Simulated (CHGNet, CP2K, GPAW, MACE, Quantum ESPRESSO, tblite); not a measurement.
# Predicting plane-wave site energies from CP2K double zeta, PBE: Ga in place of Al in bare Al-Cu alloy nanowire along [110] (26 atoms)

The cell holds 26 atoms: 13 Cu and 13 Al. Cell: a = 17.100 Å, b = 14.728 Å, c = 5.162 Å, α = 90.0°, β = 90.0°, γ = 90.0°. It derives from Al (fcc). Hexagon section of size parameter 4.53 Å cut from fcc Al (a = 4.05 Å) along [110], 2 periods, 9 Å of vacuum, 13 atoms Cu at random; minimised with a classical potential (one cell length free). Then the atoms were relaxed with MACE MPA-0 medium in the fixed cell. Vacuum lies along a and b. The structure repeats along c.

Calculated with Quantum ESPRESSO 7.5: PBE; plane waves, SSSP efficiency, 60/480 Ry; k-points Γ. The cheaper level is PBE; DZVP-MOLOPT-SR, GTH-PBE potentials, 800 Ry; k-points Γ. Each row is one cell with Ga in place of Al, relaxed with MACE MPA-0 medium; both levels solve the same cells, and energies are counted from site Al20 at each level.

| energy from CP2K double zeta, PBE (eV) | energy from plane waves (eV) | site |
| --- | --- | --- |
| 0.000 | 0 | Al20 |
| 0.107 | 0.1154 | Al24 |
| 0.157 | ? | ? |
| 0.207 | 0.1848 | Al17 |
| 0.422 | 0.4155 | Al8 |

Task: Fit a straight line to the rows given and interpolate to the withheld row.

Worked fit:

Take u as the energy from CP2K double zeta, PBE and v as that from plane waves.

```
  u (eV)    v (eV)
       0         0
0.107420  0.115422
0.206511  0.184816
0.421532  0.415467
```

With n = 4: mean u = 0.183866, mean v = 0.178926, Σ(u − ū)² = 0.096649, Σ(u − ū)(v − v̄) = 0.094104. Slope b = 0.094104 / 0.096649 = 0.97367; intercept a = v̄ − b ū = -9.889e-5.

At the withheld site u = 0.1567, and v = a + b u.

Prediction at 0.157: 0.1525 eV. The run gave 0.1635 eV, so the fit is low by 0.011 eV (6.7 % of the value).

The slope of 0.97 says that CP2K double zeta, PBE spreads the sites about as widely as plane waves do. Taken as it stands, without the line, its value misses the withheld site by 0.0068 eV. Among the rows given, the largest miss of the fit is at 0.207, by 0.016 eV (3.9 % of the range of the table).

Limits: Few sites, one cell. The geometries are those of MACE MPA-0 medium, not of DFT.

Measured cost of this study's runs, whether or not they are used above (26 atoms), on shared hosts:

| program | run | level | formula | k-mesh | basis | hardware | runs | wall time |
| --- | --- | --- | --- | --- | --- | --- | --- | --- |
| Quantum ESPRESSO's pw.x | SCF | PBE | AlCu | 1×1×1 | – | 4 MPI ranks of Arm Neoverse V1 | 1 | 3.1 min |
| Quantum ESPRESSO's pw.x | SCF | PBE | Al12GaCu13 | 1×1×1 | – | 4 MPI ranks of Arm Neoverse V1 | 5 | 4.4 to 5.8 min each |

[Logs are printed without paths, hosts, clocks, repeated set-up lines and the standing remarks that a program may print on its own settings, such as how far it seeks lower states.]

[Hosts, paths, dates, database ids (printed as entryN), source tags and the programs' standing remarks are cut or masked in the printed files.]
